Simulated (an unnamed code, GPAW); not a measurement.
Computed results, one entry a study.

## Ballistic transport through a B chain with a Cu atom on top of one atom, cheap and dear

The cell holds 14 atoms: 13 B and 1 Cu. Cell: a = 9.000 Å, b = 9.000 Å, c = 20.150 Å, α = 90.0°, β = 90.0°, γ = 90.0°. Regions: left lead, 6 atoms (6 B); channel, 2 atoms (1 B and 1 Cu); right lead, 6 atoms (6 B). Vacuum lies along a and b. The structure is stacked along c, and the current runs across the ab planes.

| Property | Result |
| --- | --- |
| method | GPAW LCAO, PAW setups; Landauer transmission from Green's functions with principal layers (ASE), zero bias (and 1 further level or step) |
| program | GPAW 26.7.0 |
| settings of one run | DZP basis, PBE, grid spacing 0.2 Å, smearing width 0.1 eV, energies (-2, 2, 0.05) eV, broadening 0.0001 eV, 1×1×4 SCF mesh, 18 k-points along the leads, period 6.2 Å, temperature 300 K, bias (0.1, 0.2, 0.5, 1, 1.5, 2) V |
| cost | 7 runs, 2.2 min in all on 2 threads of AMD EPYC 9R45, shared host (the runs of this entry) |
| notes | The geometry was built from estimated bond lengths and not relaxed, so the numbers describe this model structure. The currents use the zero-bias T(E) throughout, which holds only while the bias is small against the distance to the nearest feature. |
| conductance | 1.86 G₀ |
| transmission at the Fermi level, mean of the spins | 1.86 |
| thermopower | about 0 (under 1.5 μV/K) |

In the dzp basis the junction conducts 1.86 G₀ at 300 K, with T = 1.86 a spin at the Fermi level; the sz basis reaches that conductance within 10 %. At the Fermi level two eigenchannels carry the current (0.99 and 0.87).

[Hosts, paths, dates, database ids (printed as entryN), source tags and the programs' standing remarks are cut or masked in the printed files.]
